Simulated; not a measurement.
```json
{"subject": "TiS2 (model cell, started as fluorite): relaxing the cell for a phonon run", "lattice_ang": [[0.0, 2.9972, 2.9972], [2.9972, 0.0, 2.9972], [2.9972, 2.9972, 0.0]], "atoms": [["Ti", 1.0, 1.0, 0.0], ["S", 0.25, 0.25, 0.25], ["S", 0.75, 0.75, 0.75]], "method": "DFT PBE, scalar-relativistic, plane waves, PAW", "program": "unnamed code", "settings_of_one_run": "cutoff 420 eV, 12×12×12 k-mesh, Methfessel-Paxton occupations, smearing width 0.15 eV", "cost": "4 runs, 8 s in all on 4 threads of Arm Neoverse V1, shared host (the runs of this entry)", "notes": "The structure was built from a prototype and need not be the compound’s stable phase. The starting cell was built on a prototype and not taken from a measurement, so the phase need not exist.", "results": {"space_group_after_relaxation_within_0p01_a": "Fm-3m", "lattice_constant_a": "5.994 Å", "lattice_constant_b": "5.994 Å", "lattice_constant_c": "5.994 Å", "volume_per_atom": "18.0 Å³"}}
```

[Logs are printed without paths, hosts, clocks, repeated set-up lines and the standing remarks that a program may print on its own settings, such as how far it seeks lower states.]

[Hosts, paths, dates, database ids (printed as entryN), source tags and the programs' standing remarks are cut or masked in the printed files.]
